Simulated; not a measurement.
## 1T-SnS2 bilayer (AA) in a perpendicular field

What dipole does a perpendicular field induce in the 1T-SnS2 bilayer (AA), and does the gap follow? A positive field points along +c.

Main program and level: unnamed code; plane-wave DFT, PBE-D3(BJ), built-in PAW.

**1. The structure**

The cell holds 6 atoms: 4 S and 2 Sn. Its edges and angles: a = 3.700 Å, b = 3.700 Å, c = 44.230 Å, α = 90.0°, β = 90.0°, γ = 120.0°. Regions: layer 1: 1T-SnS2, 3 atoms (2 S and 1 Sn); layer 2: 1T-SnS2, 3 atoms (2 S and 1 Sn). Vacuum lies along c.

**2. Relaxation**

The starting cell is a guess, so the in-plane lattice and the atoms are relaxed first, with the slab cut off from its images along the normal.

Input file input.yaml:

```yaml
crystal:
  lattice:
    - [3.7, 0.0, 0.0]
    - [-1.85, 3.204293994, 0.0]
    - [0.0, 0.0, 44.2303336865]
  atoms:
    - { symbol: S, position: [0.6666666667, 0.3333333333, 0.4250476637] }
    - { symbol: Sn, position: [0.0, 0.0, 0.4455671432] }
    - { symbol: S, position: [0.3333333333, 0.6666666667, 0.4660866225] }
    - { symbol: S, position: [0.6666666667, 0.3333333333, 0.5339133775] }
    - { symbol: Sn, position: [0.0, 0.0, 0.5544328568] }
    - { symbol: S, position: [0.3333333333, 0.6666666667, 0.5749523363] }
  periodic: [true, true, false]
kpoints:
  mp_grid: { grid: [12, 12, 1] }
hamiltonian:
  xc: pbe
  dispersion: d3bj
scf:
  occupations: { method: fermi_dirac, width: 0.05 }
  convergence: { dr2_threshold: 1.0e-09 }
relax:
  f_tol: 0.004
  max_steps: 90
  cell: {}
output:
  write_potential: true
  write_density: true
  volumetric_format: npy
```

The run is started by

```bash
> dft run input.yaml --threads 4 --pin off --max-ram 8192MiB --backend cpu --events-out ev --progress --plain --runs-dir out
```

Numbers of over 12 decimals in the logs are rounded to 6 here.

The log of the run:

```text
Warning: relax.cell: scf.convergence.dr2_threshold = 1e-9 eV is looser than the 2.16944839217e-10 eV advised for a relaxation that steers and ends on the stress (1e-10 eV for each atom of the cell: 6, times the square of relax.cell.stress_2d_tol = 0.05 N/m over 16.6 Å (the atoms' height at the walk's start and 5 Å past either face), 3.007e-2 GPa, over a crystal's default 0.05). What an SCF threshold leaves in a stress goes as its square root, and in the free energy as the threshold itself, and one threshold admits the most on a small cell: [figures from the program's tests cut] Set scf.convergence.dr2_threshold to 2.16944839217e-10 eV or tighter. [rest of the remark cut]
Engine: dft, aarch64-unknown-linux-gnu
Pseudopotentials: kind: paw
Pseudopotential: S, paw, valence charge 6, recommended cutoff 420 eV (normal), S.paw
Pseudopotential: Sn, paw, valence charge 14, recommended cutoff 420 eV (normal), Sn.paw
Functional definition: PBE
  parameter kappa = 0.804
  parameter beta = 0.066725
  exchange = pbe_x(kappa = kappa, mu = beta*pi^2/3)
  correlation = pbe_c(beta = beta)
Crystal: 6 atoms, lattice volume = 524.390 Å³
Basis set: ecut = 420 eV, 10287 PW (Γ), exchange–correlation on 50×50×600 points (8 copies of the dense FFT grid, shifted against one another)
Bands: 32, of which v1, the nominal top of the filled ones, is band 26 counted from 1 (25 counted from 0)
Symmetry: 12 space group operations
Space group: P-3m1 (ITA 164), of the structure as read, at distance tolerance 8.1e-5 Å
k-points: 19 of 144
Non-local potential: S, projectors of the file, l = 0: 2, l = 1: 2, l = 2: 2
Non-local potential: Sn, projectors of the file, l = 0: 2, l = 1: 2, l = 2: 2, l = 3: 2
PAW form: soft (Blöchl's): semilocal exchange-correlation on the pseudo side does not see the compensation charge
PAW one-centre angular grid: S, 110 points (default); XC on 64 Gauss nodes
PAW one-centre angular grid: Sn, 590 points (default); XC on 64 Gauss nodes
Initial density: superposition of atomic densities (neutral atoms: chi_scale 0, normalization atom), corrected by the library's trained network
Initial wavefunctions: pseudopotential atomic-orbital guess
Functional: x = pbe(κ = 0.804, μ = 0.219515), c = pbe(β = 0.066725)
SCF iter   1: F=—  HF=-15653.538940 eV  |F-HF|=—  |Δ(HF+E_count)|=         —  Δρ=2.22e-3  dr2=4.23e-2  ethr=1.77e-3  ⟨swp⟩=21.5  Hψ=5969  notcnv=0
preconditioner: auto → Resta (q_TF=auto, 1.856 Å⁻¹)  ε∞=1.5  [insulator: Δε(μ)=1.348 eV  Ē_g=16.508 eV  σ=0.050 eV  W_gap=1.00  n_scr=26 (ndim 8)  ℏωp=11.7 eV  f_vac=0.762  D(μ)=0.00/eV (n_scr^D=0)  ε∞_Penn≈1.5  vacuum switching on, ρ_ref=2.0e-2 e/Å³]
SCF iter   2: F=—  HF=-15653.524928 eV  |F-HF|=—  |Δ(HF+E_count)|=   1.40e-2  Δρ=8.15e-4  dr2=7.94e-3  ethr=8.13e-5  ⟨swp⟩=4.4  Hψ=1757  notcnv=0  defer=28
SCF iter   3: F=—  HF=-15653.524889 eV  |F-HF|=—  |Δ(HF+E_count)|=   3.95e-5  Δρ=4.97e-4  dr2=6.22e-3  ethr=1.53e-5  ⟨swp⟩=3.9  Hψ=1473  notcnv=0  defer=27
SCF iter   4: F=—  HF=-15653.524261 eV  |F-HF|=—  |Δ(HF+E_count)|=   6.28e-4  Δρ=2.41e-4  dr2=2.18e-4  ethr=1.20e-5  ⟨swp⟩=2.9  Hψ=981  notcnv=0  defer=27
SCF iter   5: F=—  HF=-15653.524645 eV  |F-HF|=—  |Δ(HF+E_count)|=   3.84e-4  Δρ=4.96e-5  dr2=1.32e-5  ethr=4.19e-7  ⟨swp⟩=3.7  Hψ=1490  notcnv=0  defer=27
SCF iter   6: F=—  HF=-15653.524641 eV  |F-HF|=—  |Δ(HF+E_count)|=   4.33e-6  Δρ=1.41e-5  dr2=8.63e-7  ethr=2.53e-8  ⟨swp⟩=2.8  Hψ=1341  notcnv=0  defer=27
SCF iter   7: F=—  HF=-15653.524616 eV  |F-HF|=—  |Δ(HF+E_count)|=   2.53e-5  Δρ=3.27e-6  dr2=5.49e-8  ethr=1.66e-9  ⟨swp⟩=3.5  Hψ=1449  notcnv=0  defer=27
SCF iter   8: F=—  HF=-15653.524616 eV  |F-HF|=—  |Δ(HF+E_count)|=   9.40e-8  Δρ=1.06e-6  dr2=6.28e-9  ethr=1.06e-10  ⟨swp⟩=3.1  Hψ=1219  notcnv=0  defer=27
SCF iter   9: F=-15653.524616 eV  HF=-15653.524616 eV  |F-HF|=1.56e-9  |Δ(HF+E_count)|=   1.11e-8  Δρ=2.51e-7  dr2=3.22e-10  ethr=1.92e-12  ⟨swp⟩=13.8  Hψ=5777  notcnv=0
SCF 1 converged in 9 iterations: F = -15653.524616 eV  dr2 = 3.22e-10
  greatest PAW one-centre occupation: 0.994 electrons in one spin orbital (limit 2), on the Sn atom at site 4 (counted from 0), in its partial waves of l = 2
relax step   1: F+E_penalty+E_count = -15653.52461585 eV  Δ(F+E_penalty+E_count) = +0.000e0 eV  max|allowed force component| = 6.120e0 eV/Å  Δτ_max = 0.0000 Å  P = +49.387 N/m  Ω = 524.390 Å³  fix = [c, alpha, beta]  reactions: c +0.000 N/m  (9 SCF iters, accepted)
Crystal: 6 atoms, lattice volume = 542.844 Å³
Basis set: ecut = 420 eV, 10659 PW (Γ), exchange–correlation on 50×50×600 points (8 copies of the dense FFT grid, shifted against one another)
Initial density: handed on by an earlier stage of this run
Initial wavefunctions: those handed on with the density
iter 1 solved again at ethr=6.72e-4 eV; its pass at ethr=3.10e-3 eV (dr2=3.49e-1 eV) is discarded
SCF iter   1: F=—  HF=-15658.130318 eV  |F-HF|=—  |Δ(HF+E_count)|=         —  Δρ=6.37e-3  dr2=3.48e-1  ethr=6.72e-4  ⟨swp⟩=2.3  Hψ=5253  notcnv=0
preconditioner: auto → Resta (q_TF=auto, 1.845 Å⁻¹)  ε∞=1.5  [insulator: Δε(μ)=1.163 eV  Ē_g=15.971 eV  σ=0.050 eV  W_gap=1.00  n_scr=24 (ndim 8)  ℏωp=11.5 eV  f_vac=0.757  D(μ)=0.00/eV (n_scr^D=0)  ε∞_Penn≈1.5  vacuum switching on, ρ_ref=1.8e-2 e/Å³]
SCF iter   2: F=—  HF=-15658.042716 eV  |F-HF|=—  |Δ(HF+E_count)|=   8.76e-2  Δρ=2.72e-3  dr2=2.32e-2  ethr=6.69e-4  ⟨swp⟩=4.7  Hψ=1271  notcnv=0  defer=1
SCF iter   3: F=—  HF=-15658.042826 eV  |F-HF|=—  |Δ(HF+E_count)|=   1.10e-4  Δρ=1.44e-3  dr2=1.24e-2  ethr=4.45e-5  ⟨swp⟩=3.5  Hψ=1436  notcnv=0  defer=8
SCF iter   4: F=—  HF=-15658.043442 eV  |F-HF|=—  |Δ(HF+E_count)|=   6.16e-4  Δρ=7.84e-4  dr2=1.18e-2  ethr=2.38e-5  ⟨swp⟩=3.6  Hψ=1220  notcnv=0  defer=8
SCF iter   5: F=—  HF=-15658.042105 eV  |F-HF|=—  |Δ(HF+E_count)|=   1.34e-3  Δρ=3.19e-4  dr2=1.66e-3  ethr=2.28e-5  ⟨swp⟩=2.5  Hψ=746  notcnv=0  defer=8
SCF iter   6: F=—  HF=-15658.041857 eV  |F-HF|=—  |Δ(HF+E_count)|=   2.48e-4  Δρ=8.35e-5  dr2=1.34e-4  ethr=3.20e-6  ⟨swp⟩=2.9  Hψ=995  notcnv=0  defer=8
SCF iter   7: F=—  HF=-15658.041858 eV  |F-HF|=—  |Δ(HF+E_count)|=   7.60e-7  Δρ=2.33e-5  dr2=7.05e-6  ethr=2.58e-7  ⟨swp⟩=3.1  Hψ=1215  notcnv=0  defer=8
SCF iter   8: F=—  HF=-15658.041906 eV  |F-HF|=—  |Δ(HF+E_count)|=   4.77e-5  Δρ=8.68e-6  dr2=4.89e-7  ethr=1.36e-8  ⟨swp⟩=3.4  Hψ=1459  notcnv=0  defer=8
SCF iter   9: F=—  HF=-15658.041884 eV  |F-HF|=—  |Δ(HF+E_count)|=   2.15e-5  Δρ=1.55e-6  dr2=1.37e-8  ethr=9.40e-10  ⟨swp⟩=3.0  Hψ=1445  notcnv=0  defer=8
[...]
[... from here on, the SCF cycles and remarks between the steps are left out ...]
relax step   4: F+E_penalty+E_count = -15660.33983044 eV  Δ(F+E_penalty+E_count) = -4.817e-1 eV  max|allowed force component| = 3.608e-1 eV/Å  Δτ_max = 0.1922 Å  P = +0.528 N/m  Ω = 533.823 Å³  energy of the carried Pulay correction = -1.472e-3 eV  fix = [c, alpha, beta]  reactions: c +0.000 N/m  (10 SCF iters, accepted)
relax step   5: F+E_penalty+E_count = -15660.48574009 eV  Δ(F+E_penalty+E_count) = -1.459e-1 eV  max|allowed force component| = 1.768e-1 eV/Å  Δτ_max = 0.2000 Å  P = -0.734 N/m  Ω = 528.735 Å³  energy of the carried Pulay correction = -6.812e-4 eV  fix = [c, alpha, beta]  reactions: c -0.000 N/m  (10 SCF iters, accepted)
relax step   6: F+E_penalty+E_count = -15660.54730531 eV  Δ(F+E_penalty+E_count) = -6.157e-2 eV  max|allowed force component| = 1.247e-1 eV/Å  Δτ_max = 0.1946 Å  P = -0.269 N/m  Ω = 517.405 Å³  energy of the carried Pulay correction = +1.107e-3 eV  fix = [c, alpha, beta]  reactions: c -0.000 N/m  (10 SCF iters, accepted)
relax step   7: F+E_penalty+E_count = -15660.55620137 eV  Δ(F+E_penalty+E_count) = -8.896e-3 eV  max|allowed force component| = 1.611e-2 eV/Å  Δτ_max = 0.0760 Å  P = +0.022 N/m  Ω = 515.660 Å³  energy of the carried Pulay correction = +1.386e-3 eV  fix = [c, alpha, beta]  reactions: c +0.000 N/m  (10 SCF iters, accepted)
relax step   8: F+E_penalty+E_count = -15660.55670998 eV  Δ(F+E_penalty+E_count) = -5.086e-4 eV  max|allowed force component| = 5.343e-3 eV/Å  Δτ_max = 0.0211 Å  P = -0.019 N/m  Ω = 515.633 Å³  energy of the carried Pulay correction = +1.390e-3 eV  fix = [c, alpha, beta]  reactions: c -0.000 N/m  (8 SCF iters, accepted)
relax step   9: F+E_penalty+E_count = -15660.55676619 eV  Δ(F+E_penalty+E_count) = -5.621e-5 eV  max|allowed force component| = 7.899e-4 eV/Å  Δτ_max = 0.0051 Å  P = -0.003 N/m  Ω = 515.482 Å³  energy of the carried Pulay correction = +1.414e-3 eV  fix = [c, alpha, beta]  reactions: c -0.000 N/m  (7 SCF iters, accepted)
relax step  10: F+E_penalty+E_count = -15660.55617602 eV  Δ(F+E_penalty+E_count) = +5.902e-4 eV  max|allowed force component| = 7.811e-4 eV/Å  Δτ_max = 0.0000 Å  P = -0.070 N/m  Ω = 515.482 Å³  fix = [c, alpha, beta]  reactions: c -0.000 N/m  stress off target by 6.95e-2 N/m on what of the cell is left free  SCF on the basis re-selected at this cell (its energy is not comparable with the rows above)  (6 SCF iters)
relax step  11: F+E_penalty+E_count = -15660.55622220 eV  Δ(F+E_penalty+E_count) = -4.618e-5 eV  max|allowed force component| = 1.038e-3 eV/Å  Δτ_max = 0.0017 Å  P = -0.014 N/m  Ω = 515.152 Å³  energy of the carried Pulay correction = +2.289e-5 eV  fix = [c, alpha, beta]  reactions: c -0.000 N/m  (6 SCF iters, accepted)
iter 1 solved again at ethr=4.50e-7 eV; its pass at ethr=3.10e-3 eV (dr2=2.34e-4 eV) is discarded
SCF iter   1: F=—  HF=-15660.556207 eV  |F-HF|=—  |Δ(HF+E_count)|=         —  Δρ=1.46e-6  dr2=5.68e-9  ethr=4.50e-7  ⟨swp⟩=5.1  Hψ=7246  notcnv=0
eigensolver tolerance schedule: the retry pair's looser diagonalisation over-reported the residual by 41190.07 of it (diagonalisation noise at an unbounded share of the residual, at the tolerance the schedule requests for it); recorded, not acted on — ethr = c·dr2/N_el stays at c = 1.0e-1
SCF iter   2: F=—  HF=-15660.556195 eV  |F-HF|=—  |Δ(HF+E_count)|=   1.23e-5  Δρ=9.55e-7  dr2=3.04e-9  ethr=1.09e-11  ⟨swp⟩=6.9  Hψ=2860  notcnv=0
SCF iter   3: F=-15660.556195 eV  HF=-15660.556195 eV  |F-HF|=5.48e-10  |Δ(HF+E_count)|=   1.00e-9  Δρ=5.92e-7  dr2=8.95e-10  ethr=1.92e-12  ⟨swp⟩=16.2  Hψ=5951  notcnv=0
SCF 12 converged in 3 iterations: F = -15660.556195 eV  dr2 = 8.95e-10
relax step  12: F+E_penalty+E_count = -15660.55619459 eV  Δ(F+E_penalty+E_count) = +2.761e-5 eV  max|allowed force component| = 1.045e-3 eV/Å  Δτ_max = 0.0000 Å  P = -0.013 N/m  Ω = 515.152 Å³  fix = [c, alpha, beta]  reactions: c -0.000 N/m  stress off target by 1.34e-2 N/m on what of the cell is left free  SCF on the basis re-selected at this cell (its energy is not comparable with the rows above)  (3 SCF iters)
basis re-selected at this cell: Δ(F+E_penalty+E_count) = +2.761e-5 eV, ΔP = +0.000 N/m vs the last step (what re-selecting the basis moved, of the pressure what is left beyond the Pulay correction that the steps carried, after the strain that the cell walked since its last selection, with what the two solves' SCF thresholds leave and, on support functions, any second-order correction that the steps lacked; it is no m [...]
WARN: The output density's exchange-correlation potential varies sharply where the density is thin. Do not read a vacuum level from v_tot or v_xc, or from such a field of the output density. On a cell that repeats whose density bears no net charge and no dipole along the vacuum's axis use v_es (v_loc + v_h of the components); under efield.dipole_correction with no amplitude use v_es + v_field, which holds any externa [...]
SCF converged after 3 iterations
Free energy (F): -15660.556195 eV
Harris-Foulkes:  -15660.556195 eV  (|F-HF|=5.48e-10)
Internal energy: -15660.556195 eV  (E = F + TS)
E sigma→0 (E₀):  -15660.556195 eV
Entropy (-TS):   -0.000000 eV (-0.000 meV/atom)
Fermi energy:    -5.935352 eV
--- Per-component energies (eV) ---
  E_band       = -918.696129
  E_kinetic    = 800.475883
  E_local      = -159771.097048  (includes V_loc(G=0)·N_el)
  E_nonlocal   = 53.963516
  E_hartree    = 79642.449060
  E_xc         = -1149.123310
  E_vxc        = -537.085876  (∫ρ·V_xc dr)
  E_paw        = -10686.448797  (= ΣΔE_a)
  E_vpaw       = -749.851398  (= ΣTr[D̂ρ^β])
  E_aug_tail   = 0.000006  (compensation charges beyond the density's cutoff)
  E_ewald      = 75450.891669
  E_disp       = -1.667172  (pairwise vdW)
  E_smearing   = -0.000000  (= −TS)
  E_closure    = 0.000000  (closes the sum)
  Σ components = -15660.556195   (vs F -15660.556195, Δ=0.00e0)
--- Forces (eV/Å), atoms counted from 1 ---
  atom   1  S      0.00000000    -0.00000000    -0.00104469
  atom   2  Sn     0.00000000     0.00000000    -0.00030117
  atom   3  S     -0.00000000     0.00000000     0.00030020
  atom   4  S     -0.00000000    -0.00000000    -0.00030020
  atom   5  Sn     0.00000000    -0.00000000     0.00030117
  atom   6  S      0.00000000     0.00000000     0.00104469
  max |Σ_I F_I| component: 7.34e-17 eV/Å
--- 2D stress c σ (N/m, compression-positive) ---
       -0.013382       0.000000      -0.000000
        0.000000      -0.013382      -0.000000
       -0.000000      -0.000000      -0.000000
  P = ½ c Tr σ = -0.0134 N/m
--- Band table (eV; the first three rows and the last of 19) ---
  k-point 0: bands = [... 22 lower, -6.9245, -6.9245, -6.8493, -6.8493, -4.5512, -3.9020, -2.9522, -2.9164, ... 2 higher]
  k-point 1: bands = [... 22 lower, -7.1569, -6.9651, -6.8637, -6.7743, -4.1776, -3.7801, -2.5615, -2.5131, ... 2 higher]
  k-point 2: bands = [... 22 lower, -7.6944, -6.9304, -6.8636, -6.7393, -3.9334, -3.7393, -2.1406, -1.9286, ... 2 higher]
  k-point 18: bands = [... 22 lower, -7.7348, -7.7348, -7.1495, -7.1495, -4.4164, -3.8586, -0.9855, -0.9855, ... 2 higher]
  the weakly bound empty levels are not read free of the cell's end (no_gap_told)
--- Relaxed structure (10 steps of the walk, 10 accepted, 2 SCFs on fresh bases) ---
  F+E_penalty+E_count = -15660.55619459 eV   max|allowed force component| = 1.045e-3 eV/Å   (the final SCF, on the basis selected at the relaxed cell)
  cell:  # Å, volume = 515.1515 Å³
    - [3.667263, 0.0, 0]
    - [-1.833632, 3.175943, 0]
    - [0, 0, 44.2303336865]
  atoms:
    - { symbol: S, position: [0.666667, 0.333333, 0.400770] }
    - { symbol: Sn, position: [-9.979956456441352e-18, 0, 0.434288] }
    - { symbol: S, position: [0.333333, 0.666667, 0.467751] }
    - { symbol: S, position: [0.666667, 0.333333, 0.532249] }
    - { symbol: Sn, position: [9.97995645644141e-18, 0, 0.565712] }
    - { symbol: S, position: [0.333333, 0.666667, 0.599230] }
```

The job ended after 86 s (4 threads of Arm Neoverse V1, shared host; peak memory 1 GiB).

The steps of the relaxation:

```
step  energy less that of the first step (eV)  largest force component (eV/Å)  volume (Å³)
   1                                   0.0000                          6.1201       524.39
   2                                  -4.5173                          3.4876       542.84
   3                                  -6.3335                          1.6442       541.73
   4                                  -6.8152                          0.3608       533.82
   5                                  -6.9611                          0.1768       528.73
   6                                  -7.0227                          0.1247       517.40
   7                                  -7.0316                          0.0161       515.66
   8                                  -7.0321                          0.0053       515.63
   9                                  -7.0321                          0.0008       515.48
 10*                                  -7.0316                          0.0008       515.48
  11                                  -7.0316                          0.0010       515.15
 12*                                  -7.0316                          0.0010       515.15
```

Relaxation steps marked * repeat the geometry before them on a plane-wave basis chosen anew for their cell, so energy and pressure can jump there.

Forces are held to the 12 operations that the run works with; a distortion that breaks them can't arise in this run.

```csv
cell as run,before,after,change
a (Å),3.700,3.667,-0.9 %
b (Å),3.700,3.667,-0.9 %
```

The atoms that moved most (Å, along periodic axes as changes of fractional coordinates times the final cell, across vacuum about the mean position):

```csv
atom,dx,dy,dz,length
S6,0.000,0.000,1.074,1.074
S1,0.000,0.000,-1.074,1.074
Sn2,0.000,0.000,-0.499,0.499
Sn5,0.000,0.000,0.499,0.499
S4,0.000,0.000,-0.074,0.074
S3,0.000,0.000,0.074,0.074
```

The relaxed structure:

```xyz
6
Lattice="3.6673 0.0000 0.0000 -1.8336 3.1759 0.0000 0.0000 0.0000 44.2303" Properties=species:S:1:pos:R:3
S     1.8336    1.0586   17.7262
Sn    0.0000    0.0000   19.2087
S     0.0000    2.1173   20.6888
S     1.8336    1.0586   23.5416
Sn    0.0000    0.0000   25.0216
S     0.0000    2.1173   26.5041
```

The lattice constant a goes from 3.700 to 3.667 Å.

[end of part 1 of 3]

[Logs are printed without paths, hosts, clocks, repeated set-up lines and the standing remarks that a program may print on its own settings, such as how far it seeks lower states.]

[Hosts, paths, dates, database ids (printed as entryN), source tags and the programs' standing remarks are cut or masked in the printed files.]

[Maps of the electrostatic potential energy from the program leave out the sawtooth potential of an applied field or a dipole correction, so their vacuum need not be flat; planar profiles and work functions include it.]
